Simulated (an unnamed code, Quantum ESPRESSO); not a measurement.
# Evanescent states of CsCaF3, cubic perovskite type, lattice constant set to 4.672 Å, part 3 of 4

How good a tunnel barrier is CsCaF3, cubic perovskite type, lattice constant set to 4.672 Å?

Quantum ESPRESSO 7.5; plane-wave DFT, PBE, GBRV ultrasoft pseudopotentials; cross-check by the unnamed code with PAW datasets.

So far. Step 2 (Self-consistent run): The run needed 10 iterations to bring the estimated error under 1e-09 Ry.

The structure was built from a prototype and need not be the compound's stable phase.

### Step 4. Complex band structure, with epsproj = 0.001

Level of this step: complex band structure by pwcond; plane-wave DFT, PBE, GBRV ultrasoft pseudopotentials (Quantum ESPRESSO).

How much does a setting matter? One run is repeated with a change.

cbs.w.in

```
&inputcond
  outdir = './out'
  prefixl = 'scf'
  band_file = 'cbs.w'
  ikind = 0
  ewind = 4.0
  epsproj = 0.001
  nz1 = 7
  energy0 = 6.9
  denergy = -0.23
/
4
  0.00000000 0.00000000 1.00000000
  0.50000000 0.00000000 1.00000000
  0.50000000 0.50000000 1.00000000
  0.25000000 0.00000000 1.00000000
40
```

Launch:

```sh
$ OMP_NUM_THREADS=1 mpirun -n 2 pwcond.x -in cbs.w.in > cbs.w.out
```

Log:

```text
[banner, memory and clock lines left out]
Program PWCOND v.7.5 starts
[citation notice left out]

[...]
./out/scf.save/

     IMPORTANT: XC functional enforced from input :
     Exchange-correlation= PBE
                           (   1   4   3   4   0   0   0)
     Any further DFT definition will be discarded
     Please, verify this is what you really want

     Check: negative core charge=   -0.000001
     Reading collected, re-writing distributed wavefunctions

===== INPUT FILE containing the left lead =====

     GEOMETRY:

     lattice parameter (alat)  =       8.8288  a.u.
     the volume                =     688.1848 (a.u.)^3
     the cross section         =      77.9477 (a.u.)^2
     l of the unit cell        =       1.0000 (alat)
     number of atoms/cell      =            5
     number of atomic types    =            3

     crystal axes: (cart. coord. in units of alat)
               a(1) = (  1.0000  0.0000  0.0000 )
               a(2) = (  0.0000  1.0000  0.0000 )
               a(3) = (  0.0000  0.0000  1.0000 )

   Cartesian axes

     site n.     atom                  positions (alat units)
          1        Cs     tau(  1)=(  0.0000  0.0000  1.0000  )
          2        F      tau(  2)=(  0.5000  0.5000  1.0000  )
          3        Ca     tau(  3)=(  0.5000  0.5000  0.5000  )
          4        F      tau(  4)=(  0.5000  0.0000  0.5000  )
          5        F      tau(  5)=(  0.0000  0.5000  0.5000  )

     nr1s                      =           36
     nr2s                      =           36
     nr3s                      =           36
     nr1sx                     =           36
     nr2sx                     =           36
     nr3sx                     =           36
     nr1                       =           40
     nr2                       =           40
     nr3                       =           40
     nr1x                      =           40
     nr2x                      =           40
     nr3x                      =           40

 _______________________________
  Radii of nonlocal spheres:

     type       ibeta     ang. mom.          radius (alat units)
       Cs         1         0                    0.2624
       Cs         2         0                    0.2624
       Cs         3         1                    0.2624
       Cs         4         1                    0.2624
       Cs         5         2                    0.2624
       Cs         6         2                    0.2624
       F          1         0                    0.1599
       F          2         0                    0.1599
       F          3         1                    0.1599
       F          4         1                    0.1599
       Ca         1         0                    0.2279
       Ca         2         0                    0.2279
       Ca         3         1                    0.2279
       Ca         4         1                    0.2279
       Ca         5         2                    0.2279
       Ca         6         2                    0.2279
----- General information -----

----- Complex band structure calculation -----

     nrx                       =           36
     nry                       =           36
     nz1                       =            7

     energy0               =         6.9E+00
     denergy               =        -2.3E-01
     nenergy               =         40
     ecut2d                =         4.0E+01
     ewind                 =         4.0E+00
     epsproj               =         1.0E-03

     number of k_|| points=    4
                       cryst. coord.
        k(    1) = (   0.0000000   0.0000000), wk =   0.2500000
        k(    2) = (   0.5000000   0.0000000), wk =   0.2500000
        k(    3) = (   0.5000000   0.5000000), wk =   0.2500000
        k(    4) = (   0.2500000   0.0000000), wk =   0.2500000
----- Information about left lead -----

     nocros                   =           26
     noins                    =           34
     norb                     =           86
     norbf                    =           86
     nrz                      =           36

      iorb      type   ibeta   ang. mom.   m       position (alat)
        1        1       1        0        1   taunew(   1)=(  0.0000  0.0000  0.0000)
        2        1       2        0        1   taunew(   2)=(  0.0000  0.0000  0.0000)
[...]
86        2       4        1        3   taunew(  86)=(  0.5000  0.5000  1.0000)
 ngper, shell number =          241          35
 ngper, n2d =          241          95
---  E-Ef =    6.9000000  k =    0.0000000   0.0000000
---  ie =          1  ik =          1
 Nchannels of the left tip =            1
 Right moving states:
   k1(2pi/a)   k2(2pi/a)   E-Ef (eV)
   0.1566095   0.0000000   6.9000000
 Left moving states:
   k1(2pi/a)   k2(2pi/a)   E-Ef (eV)
  -0.1566096   0.0000000   6.9000000

---  E-Ef =    6.6700000  k =    0.0000000   0.0000000
---  ie =          2  ik =          1
 Nchannels of the left tip =            1
 Right moving states:
   k1(2pi/a)   k2(2pi/a)   E-Ef (eV)
   0.0860317   0.0000000   6.6700000
 Left moving states:
   k1(2pi/a)   k2(2pi/a)   E-Ef (eV)
  -0.0860317   0.0000000   6.6700000
[... further energies and points left out ...]
---  E-Ef =   -1.8400000  k =    0.2500000   0.0000000
---  ie =         39  ik =          4
 Nchannels of the left tip =            0
 Right moving states:
   k1(2pi/a)   k2(2pi/a)   E-Ef (eV)
 Left moving states:
   k1(2pi/a)   k2(2pi/a)   E-Ef (eV)

---  E-Ef =   -2.0700000  k =    0.2500000   0.0000000
---  ie =         40  ik =          4
 Nchannels of the left tip =            0
 Right moving states:
   k1(2pi/a)   k2(2pi/a)   E-Ef (eV)
 Left moving states:
   k1(2pi/a)   k2(2pi/a)   E-Ef (eV)

[...]
```

The changed values were drawn from a wide range, not chosen for quality; the comparison shows what they did here together.

Beside the run it was changed from:

| quantity | this run | unchanged run | difference |
| --- | --- | --- | --- |
| peak of the smallest κ at the zone centre (Å⁻¹) | 0.475 | 0.475 | 0 |

The physical values in this table stay within 0.05 %.

### Step 5. Complex bands with pwcond.x, with ikind = 1

Another try, with an input changed as a hurried user might.

cbs.bad.in

```
&inputcond
  outdir = './out'
  prefixl = 'scf'
  tran_file = 'cbs.bad.dat'
  ikind = 1
  ewind = 4.0
  epsproj = 1e-05
  nz1 = 7
  energy0 = 6.9
  denergy = -0.23
/
4
  0.00000000 0.00000000 1.00000000
  0.50000000 0.00000000 1.00000000
  0.50000000 0.50000000 1.00000000
  0.25000000 0.00000000 1.00000000
40
```

Launch:

```sh
$ OMP_NUM_THREADS=1 mpirun -n 2 pwcond.x -in cbs.bad.in > cbs.bad.out
```

Log:

```text
[banner, memory and clock lines left out]
Program PWCOND v.7.5 starts

          URL

     ./out/scf.save/

     IMPORTANT: XC functional enforced from input :
     Exchange-correlation= PBE
                           (   1   4   3   4   0   0   0)
     Any further DFT definition will be discarded
     Please, verify this is what you really want

     Check: negative core charge=   -0.000001
     Reading collected, re-writing distributed wavefunctions

===== INPUT FILE containing the left lead =====

     GEOMETRY:

     lattice parameter (alat)  =       8.8288  a.u.
     the volume                =     688.1848 (a.u.)^3
     the cross section         =      77.9477 (a.u.)^2
     l of the unit cell        =       1.0000 (alat)
     number of atoms/cell      =            5
     number of atomic types    =            3

     crystal axes: (cart. coord. in units of alat)
               a(1) = (  1.0000  0.0000  0.0000 )
               a(2) = (  0.0000  1.0000  0.0000 )
               a(3) = (  0.0000  0.0000  1.0000 )

   Cartesian axes

     site n.     atom                  positions (alat units)
          1        Cs     tau(  1)=(  0.0000  0.0000  1.0000  )
          2        F      tau(  2)=(  0.5000  0.5000  1.0000  )
          3        Ca     tau(  3)=(  0.5000  0.5000  0.5000  )
          4        F      tau(  4)=(  0.5000  0.0000  0.5000  )
          5        F      tau(  5)=(  0.0000  0.5000  0.5000  )

     nr1s                      =           36
     nr2s                      =           36
     nr3s                      =           36
     nr1sx                     =           36
     nr2sx                     =           36
     nr3sx                     =           36
     nr1                       =           40
     nr2                       =           40
     nr3                       =           40
     nr1x                      =           40
     nr2x                      =           40
     nr3x                      =           40

 _______________________________
  Radii of nonlocal spheres:

     type       ibeta     ang. mom.          radius (alat units)
       Cs         1         0                    0.2624
       Cs         2         0                    0.2624
       Cs         3         1                    0.2624
       Cs         4         1                    0.2624
       Cs         5         2                    0.2624
       Cs         6         2                    0.2624
       F          1         0                    0.1599
       F          2         0                    0.1599
       F          3         1                    0.1599
       F          4         1                    0.1599
       Ca         1         0                    0.2279
       Ca         2         0                    0.2279
       Ca         3         1                    0.2279
       Ca         4         1                    0.2279
       Ca         5         2                    0.2279
       Ca         6         2                    0.2279

 %%%%%%%%%%%%%%%%%%%%%%%%%%%%%%%%%%%%%%%%%%%%%%%%%%%%%%%%%%%%%%%%%%%%%%%%%%%%%%
     Error in routine do_cond (1):
     different cut-offs on left lead and scattering region
 %%%%%%%%%%%%%%%%%%%%%%%%%%%%%%%%%%%%%%%%%%%%%%%%%%%%%%%%%%%%%%%%%%%%%%%%%%%%%%

     stopping ...
[the rest left out]
```

The input was rejected at the start.

The fault put into the input: a transmission asked without a scattering region (inputcond.ikind = 1).

The message: “do_cond (1): different cut-offs on left lead and scattering region”. ikind = 1 needs a scattering region, which this input doesn't give; ikind = 0 solves the crystal alone.

(Continued in part 4 of 4.)

[Logs are printed without paths, hosts, clocks, repeated set-up lines and the standing remarks that a program may print on its own settings, such as how far it seeks lower states.]

[Hosts, paths, dates, database ids (printed as entryN), source tags and the programs' standing remarks are cut or masked in the printed files.]

[Maps of the electrostatic potential energy from the unnamed code leave out the sawtooth potential of an applied field or a dipole correction, so their vacuum need not be flat; planar profiles and work functions include it.]
